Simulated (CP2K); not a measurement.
# Near-edge X-ray absorption of 1,3,4-thiadiazole by TDDFT, part 2 of 3

Wanted: line positions and strengths at the N K and S L₂,₃ edges of 1,3,4-thiadiazole.

CP2K 2026.2; core excitations of 1,3,4-thiadiazole by linear-response TDDFT with core-valence separation.

So far. Step 2 (Relaxing the start structure): The optimisation converged. Bond lengths (Å): C1–N2 1.313, C1–S5 1.727, N2–N3 1.367, N3–C4 1.313, C4–S5 1.727, C–H 1.087. Step 4 (GW2X correction, N K edge): Against PBEh(45%) in aug-cc-pVDZ, the leading line moves by +4.78 eV, to 400.42 eV.

### Step 6. GW2X correction, S L₂,₃ edge

Level of this step: core excitations by linear-response TDDFT with core-valence separation, all-electron GAPW, PBEh(45%), GW2X correction of the core level, spin-orbit coupling (CP2K).

Changed: GW2X switched on. The orbitals of the earlier run with this functional and basis are copied in, so most of the SCF is skipped.

The input, run.inp:

```
&GLOBAL
  PROJECT mol
  RUN_TYPE ENERGY
  PRINT_LEVEL LOW
  PREFERRED_DIAG_LIBRARY SCALAPACK
&END GLOBAL
&FORCE_EVAL
  &DFT
    BASIS_SET_FILE_NAME EMSL_BASIS_SETS
    POTENTIAL_FILE_NAME POTENTIAL
    AUTO_BASIS RI_XAS MEDIUM
    CHARGE 0
    &MGRID
      CUTOFF 300
      REL_CUTOFF 50
      NGRIDS 5
    &END MGRID
    &QS
      METHOD GAPW
    &END QS
    &POISSON
      PERIODIC NONE
      PSOLVER WAVELET
    &END POISSON
    &SCF
      SCF_GUESS RESTART
      EPS_SCF 1.0E-07
      MAX_SCF 60
    &END SCF
    &RELATIVISTIC
      METHOD ZORA
      ZORA_TYPE MP
      TRANSFORMATION ATOM
    &END RELATIVISTIC
    &XC
      &XC_FUNCTIONAL
        &HYB_GGA_XC_PBEH
          _BETA 0.45
        &END HYB_GGA_XC_PBEH
      &END XC_FUNCTIONAL
      &HF
        FRACTION 0.45
        &MEMORY
          MAX_MEMORY 3600
        &END MEMORY
      &END HF
    &END XC
    &XAS_TDP
      &DONOR_STATES
        DEFINE_EXCITED BY_INDEX
        ATOM_LIST 5
        STATE_TYPES 2p
        N_SEARCH 9
        LOCALIZE
      &END DONOR_STATES
      TAMM_DANCOFF T
      N_EXCITED 16
      EXCITATIONS RCS_SINGLET
      EXCITATIONS RCS_TRIPLET
      SOC
      GRID S 150 200
      &KERNEL
        RI_REGION 3
        &XC_FUNCTIONAL
          &HYB_GGA_XC_PBEH
            _BETA 0.45
          &END HYB_GGA_XC_PBEH
        &END XC_FUNCTIONAL
        &EXACT_EXCHANGE
          FRACTION 0.45
        &END EXACT_EXCHANGE
      &END KERNEL
      &GW2X
      &END GW2X
    &END XAS_TDP
    &LOCALIZE
    &END LOCALIZE
  &END DFT
  &SUBSYS
    &CELL
      ABC 13 13 13
      PERIODIC NONE
    &END CELL
    &TOPOLOGY
      &CENTER_COORDINATES
      &END CENTER_COORDINATES
    &END TOPOLOGY
    &COORD
      C     1.168661    0.171043   -0.126681
      N     0.776235   -0.908013    0.510077
      N    -0.585067   -0.996974    0.594005
      C    -1.187427    0.016662    0.016077
      S    -0.118616    1.177503   -0.685119
      H     2.214917    0.417321   -0.289816
      H    -2.268703    0.122457   -0.018542
    &END COORD
    &KIND C
      BASIS_SET aug-cc-pVDZ
      POTENTIAL ALL
    &END KIND
    &KIND N
      BASIS_SET aug-cc-pVDZ
      POTENTIAL ALL
    &END KIND
    &KIND S
      BASIS_SET aug-cc-pVDZ
      POTENTIAL ALL
    &END KIND
    &KIND H
      BASIS_SET aug-cc-pVDZ
      POTENTIAL ALL
    &END KIND
  &END SUBSYS
&END FORCE_EVAL
```

The run is started by

```
OMP_NUM_THREADS=2 cp2k.psmp -i run.inp -o run.out
```

Numbers of over 12 decimals in the logs are rounded to 6 here.

What it wrote:

```text
 [... SCF ...]
 Total energy:                                              -586.433980
 [...]
  # Start of calculations for donor state of type 2p for atom   5 of kind S
    The following localized MO(s) have been associated with the donor state(s)
    based on the overlap with the components of a minimal STO basis:
                                             Spin   MO index     overlap(sum)
                                                1          7          1.44286
[...]
First SOC XAS excitation energy (eV):                    167.196513
    Ionization potentials for XPS (GW2X + SOC):              173.350374
                                                             172.277254
                                                             172.179621
  !===========================================================================!
  !     End of TDDFPT driven X-rays absorption spectroscopy calculations      !
  !===========================================================================!
 ENERGY| Total FORCE_EVAL ( QS ) energy [hartree]           -584.943426
```

Wall time 17 s (2 threads of Arm Neoverse V2, shared host); peak memory 1.5 GiB; 26 s of CPU time.

The closing ENERGY line (-584.943 Ha) differs from the SCF total energy (-586.434 Ha); it is printed after the GW2X step and isn't used here.

The lowest line over the strength cut lies at 167.41 eV, against 164.46 eV (PBEh(45%), aug-cc-pVDZ).

Core ionisation energies at this level: S5 172.18/172.28/173.35 eV; the 2p½ level lies 1.12 eV above the 2p3/2 pair.

### Step 7. Another functional, N K edge

Changed: functional from PBEh(45%) to PBEh(60%).

The input, run.inp:

```
&GLOBAL
  PROJECT mol
  RUN_TYPE ENERGY
  PRINT_LEVEL LOW
  PREFERRED_DIAG_LIBRARY SCALAPACK
&END GLOBAL
&FORCE_EVAL
  &DFT
    BASIS_SET_FILE_NAME EMSL_BASIS_SETS
    POTENTIAL_FILE_NAME POTENTIAL
    AUTO_BASIS RI_XAS MEDIUM
    CHARGE 0
    &MGRID
      CUTOFF 300
      REL_CUTOFF 50
      NGRIDS 5
    &END MGRID
    &QS
      METHOD GAPW
    &END QS
    &POISSON
      PERIODIC NONE
      PSOLVER WAVELET
    &END POISSON
    &SCF
      SCF_GUESS ATOMIC
      EPS_SCF 1.0E-07
      MAX_SCF 60
    &END SCF
    &XC
      &XC_FUNCTIONAL
        &HYB_GGA_XC_PBEH
          _BETA 0.60
        &END HYB_GGA_XC_PBEH
      &END XC_FUNCTIONAL
      &HF
        FRACTION 0.6
        &MEMORY
          MAX_MEMORY 3600
        &END MEMORY
      &END HF
    &END XC
    &XAS_TDP
      &DONOR_STATES
        DEFINE_EXCITED BY_INDEX
        ATOM_LIST 2
        STATE_TYPES 1s
        N_SEARCH 9
        LOCALIZE
      &END DONOR_STATES
      TAMM_DANCOFF T
      N_EXCITED 30
      GRID N 150 200
      &KERNEL
        RI_REGION 3
        &XC_FUNCTIONAL
          &HYB_GGA_XC_PBEH
            _BETA 0.60
          &END HYB_GGA_XC_PBEH
        &END XC_FUNCTIONAL
        &EXACT_EXCHANGE
          FRACTION 0.6
        &END EXACT_EXCHANGE
      &END KERNEL
    &END XAS_TDP
    &LOCALIZE
    &END LOCALIZE
  &END DFT
  &SUBSYS
    &CELL
      ABC 13 13 13
      PERIODIC NONE
    &END CELL
    &TOPOLOGY
      &CENTER_COORDINATES
      &END CENTER_COORDINATES
    &END TOPOLOGY
    &COORD
      C     1.168661    0.171043   -0.126681
      N     0.776235   -0.908013    0.510077
      N    -0.585067   -0.996974    0.594005
      C    -1.187427    0.016662    0.016077
      S    -0.118616    1.177503   -0.685119
      H     2.214917    0.417321   -0.289816
      H    -2.268703    0.122457   -0.018542
    &END COORD
    &KIND C
      BASIS_SET aug-cc-pVDZ
      POTENTIAL ALL
    &END KIND
    &KIND N
      BASIS_SET aug-cc-pVDZ
      POTENTIAL ALL
    &END KIND
    &KIND S
      BASIS_SET aug-cc-pVDZ
      POTENTIAL ALL
    &END KIND
    &KIND H
      BASIS_SET aug-cc-pVDZ
      POTENTIAL ALL
    &END KIND
  &END SUBSYS
&END FORCE_EVAL
```

What it wrote:

```text
 [... SCF ...]
 Total energy:                                              -584.801602
 [...]
  # Start of calculations for donor state of type 1s for atom   2 of kind N
    The following localized MO(s) have been associated with the donor state(s)
    based on the overlap with the components of a minimal STO basis:
                                             Spin   MO index     overlap(sum)
                                                1          3          0.99347
    The next best overlap for spin 1 is 0.00000 for MO with index    1
    Mulliken population analysis retricted to the associated MO(s) yields:
                                                  Spin  MO index     charge
                                                     1         3      0.993
    Calculations done:
    First singlet XAS excitation energy (eV):                400.322754
  !===========================================================================!
  !     End of TDDFPT driven X-rays absorption spectroscopy calculations      !
  !===========================================================================!
 ENERGY| Total FORCE_EVAL ( QS ) energy [hartree]           -584.801602
```

It took 46 s on 2 threads; peak memory 1.5 GiB; 74 s of CPU time.

Against PBEh(45%) in aug-cc-pVDZ, the leading line moves by +4.68 eV, to 400.32 eV; the strength of N2's goes from 0.0533 to 0.0613. The next line of N2 over the strength cut lies 4.12 eV higher, against 2.79.

### Step 8. Another functional, S L₂,₃ edge

Changed: functional from PBEh(45%) to PBE0.

The input, run.inp:

```
&GLOBAL
  PROJECT mol
  RUN_TYPE ENERGY
  PRINT_LEVEL LOW
  PREFERRED_DIAG_LIBRARY SCALAPACK
&END GLOBAL
&FORCE_EVAL
  &DFT
    BASIS_SET_FILE_NAME EMSL_BASIS_SETS
    POTENTIAL_FILE_NAME POTENTIAL
    AUTO_BASIS RI_XAS MEDIUM
    CHARGE 0
    &MGRID
      CUTOFF 300
      REL_CUTOFF 50
      NGRIDS 5
    &END MGRID
    &QS
      METHOD GAPW
    &END QS
    &POISSON
      PERIODIC NONE
      PSOLVER WAVELET
    &END POISSON
    &SCF
      SCF_GUESS ATOMIC
      EPS_SCF 1.0E-07
      MAX_SCF 60
    &END SCF
    &RELATIVISTIC
      METHOD ZORA
      ZORA_TYPE MP
      TRANSFORMATION ATOM
    &END RELATIVISTIC
    &XC
      &XC_FUNCTIONAL
        &HYB_GGA_XC_PBEH
        &END HYB_GGA_XC_PBEH
      &END XC_FUNCTIONAL
      &HF
        FRACTION 0.25
        &MEMORY
          MAX_MEMORY 3600
        &END MEMORY
      &END HF
    &END XC
    &XAS_TDP
      &DONOR_STATES
        DEFINE_EXCITED BY_INDEX
        ATOM_LIST 5
        STATE_TYPES 2p
        N_SEARCH 9
        LOCALIZE
      &END DONOR_STATES
      TAMM_DANCOFF T
      N_EXCITED 16
      EXCITATIONS RCS_SINGLET
      EXCITATIONS RCS_TRIPLET
      SOC
      GRID S 150 200
      &KERNEL
        RI_REGION 3
        &XC_FUNCTIONAL
          &HYB_GGA_XC_PBEH
          &END HYB_GGA_XC_PBEH
        &END XC_FUNCTIONAL
        &EXACT_EXCHANGE
          FRACTION 0.25
        &END EXACT_EXCHANGE
      &END KERNEL
    &END XAS_TDP
    &LOCALIZE
    &END LOCALIZE
  &END DFT
  &SUBSYS
    &CELL
      ABC 13 13 13
      PERIODIC NONE
    &END CELL
    &TOPOLOGY
      &CENTER_COORDINATES
      &END CENTER_COORDINATES
    &END TOPOLOGY
    &COORD
      C     1.168661    0.171043   -0.126681
      N     0.776235   -0.908013    0.510077
      N    -0.585067   -0.996974    0.594005
      C    -1.187427    0.016662    0.016077
      S    -0.118616    1.177503   -0.685119
      H     2.214917    0.417321   -0.289816
      H    -2.268703    0.122457   -0.018542
    &END COORD
    &KIND C
      BASIS_SET aug-cc-pVDZ
      POTENTIAL ALL
    &END KIND
    &KIND N
      BASIS_SET aug-cc-pVDZ
      POTENTIAL ALL
    &END KIND
    &KIND S
      BASIS_SET aug-cc-pVDZ
      POTENTIAL ALL
    &END KIND
    &KIND H
      BASIS_SET aug-cc-pVDZ
      POTENTIAL ALL
    &END KIND
  &END SUBSYS
&END FORCE_EVAL
```

What it wrote:

```text
 [... SCF ...]
 Total energy:                                              -586.407761
 [...]
  # Start of calculations for donor state of type 2p for atom   5 of kind S
    The following localized MO(s) have been associated with the donor state(s)
    based on the overlap with the components of a minimal STO basis:
                                             Spin   MO index     overlap(sum)
                                                1          7          1.44180
[...]
1         9      1.000
    Calculations done:
    First singlet XAS excitation energy (eV):                160.414078
    First triplet XAS excitation energy (eV):                160.179723
    First SOC XAS excitation energy (eV):                    159.855109
  !===========================================================================!
  !     End of TDDFPT driven X-rays absorption spectroscopy calculations      !
  !===========================================================================!
 ENERGY| Total FORCE_EVAL ( QS ) energy [hartree]           -586.407761
```

Run time: 45 s. Hardware: 2 threads; peak memory 1.5 GiB.

The lowest line over the strength cut lies at 160.04 eV, against 164.46 eV (PBEh(45%), aug-cc-pVDZ).

### Step 9. GW2X on another functional, N K edge

Changed: functional from PBEh(45%) to PBEh(60%) and GW2X switched on. The orbitals of the earlier run with this functional and basis are copied in, so most of the SCF is skipped.

The input, run.inp:

```
&GLOBAL
  PROJECT mol
  RUN_TYPE ENERGY
  PRINT_LEVEL LOW
  PREFERRED_DIAG_LIBRARY SCALAPACK
&END GLOBAL
&FORCE_EVAL
  &DFT
    BASIS_SET_FILE_NAME EMSL_BASIS_SETS
    POTENTIAL_FILE_NAME POTENTIAL
    AUTO_BASIS RI_XAS MEDIUM
    CHARGE 0
    &MGRID
      CUTOFF 300
      REL_CUTOFF 50
      NGRIDS 5
    &END MGRID
    &QS
      METHOD GAPW
    &END QS
    &POISSON
      PERIODIC NONE
      PSOLVER WAVELET
    &END POISSON
    &SCF
      SCF_GUESS RESTART
      EPS_SCF 1.0E-07
      MAX_SCF 60
    &END SCF
    &XC
      &XC_FUNCTIONAL
        &HYB_GGA_XC_PBEH
          _BETA 0.60
        &END HYB_GGA_XC_PBEH
      &END XC_FUNCTIONAL
      &HF
        FRACTION 0.6
        &MEMORY
          MAX_MEMORY 3600
        &END MEMORY
      &END HF
    &END XC
    &XAS_TDP
      &DONOR_STATES
        DEFINE_EXCITED BY_INDEX
        ATOM_LIST 2
        STATE_TYPES 1s
        N_SEARCH 9
        LOCALIZE
      &END DONOR_STATES
      TAMM_DANCOFF T
      N_EXCITED 30
      GRID N 150 200
      &KERNEL
        RI_REGION 3
        &XC_FUNCTIONAL
          &HYB_GGA_XC_PBEH
            _BETA 0.60
          &END HYB_GGA_XC_PBEH
        &END XC_FUNCTIONAL
        &EXACT_EXCHANGE
          FRACTION 0.6
        &END EXACT_EXCHANGE
      &END KERNEL
      &GW2X
      &END GW2X
    &END XAS_TDP
    &LOCALIZE
    &END LOCALIZE
  &END DFT
  &SUBSYS
    &CELL
      ABC 13 13 13
      PERIODIC NONE
    &END CELL
    &TOPOLOGY
      &CENTER_COORDINATES
      &END CENTER_COORDINATES
    &END TOPOLOGY
    &COORD
      C     1.168661    0.171043   -0.126681
      N     0.776235   -0.908013    0.510077
      N    -0.585067   -0.996974    0.594005
      C    -1.187427    0.016662    0.016077
      S    -0.118616    1.177503   -0.685119
      H     2.214917    0.417321   -0.289816
      H    -2.268703    0.122457   -0.018542
    &END COORD
    &KIND C
      BASIS_SET aug-cc-pVDZ
      POTENTIAL ALL
    &END KIND
    &KIND N
      BASIS_SET aug-cc-pVDZ
      POTENTIAL ALL
    &END KIND
    &KIND S
      BASIS_SET aug-cc-pVDZ
      POTENTIAL ALL
    &END KIND
    &KIND H
      BASIS_SET aug-cc-pVDZ
      POTENTIAL ALL
    &END KIND
  &END SUBSYS
&END FORCE_EVAL
```

What it wrote:

```text
 [... SCF ...]
 Total energy:                                              -584.801602
 [...]
  # Start of calculations for donor state of type 1s for atom   2 of kind N
    The following localized MO(s) have been associated with the donor state(s)
    based on the overlap with the components of a minimal STO basis:
                                             Spin   MO index     overlap(sum)
                                                1          3          0.99347
[...]
4                        0.000065
      Final GW2X shift for this donor MO (eV):  -1.579577
    Calculations done:
    First singlet XAS excitation energy (eV):                398.743177
    Ionization potentials for XPS (GW2X):                    406.753479
  !===========================================================================!
  !     End of TDDFPT driven X-rays absorption spectroscopy calculations      !
  !===========================================================================!
 ENERGY| Total FORCE_EVAL ( QS ) energy [hartree]           -583.295454
```

Elapsed: 15 s, on 2 threads; peak memory 1.5 GiB; 24 s of CPU time.

The closing ENERGY line (-583.295 Ha) differs from the SCF total energy (-584.802 Ha); it is printed after the GW2X step and isn't used here.

Against PBEh(45%) in aug-cc-pVDZ, the leading line moves by +3.10 eV, to 398.74 eV. The next line of N2 over the strength cut lies 4.12 eV higher, against 2.79.

```csv
atom,GW2X shift (eV),core ionisation energy (eV),leading line (eV),term value (eV)
N2,-1.58,406.75,398.74,8.01
```

(Part 2 of 3 ends here.)

[Banner, clock and machine lines of the logs are left out without a mark of their own.]

[Logs are printed without paths, hosts, clocks, repeated set-up lines and the standing remarks that a program may print on its own settings, such as how far it seeks lower states.]

[Hosts, paths, dates, database ids (printed as entryN), source tags and the programs' standing remarks are cut or masked in the printed files.]
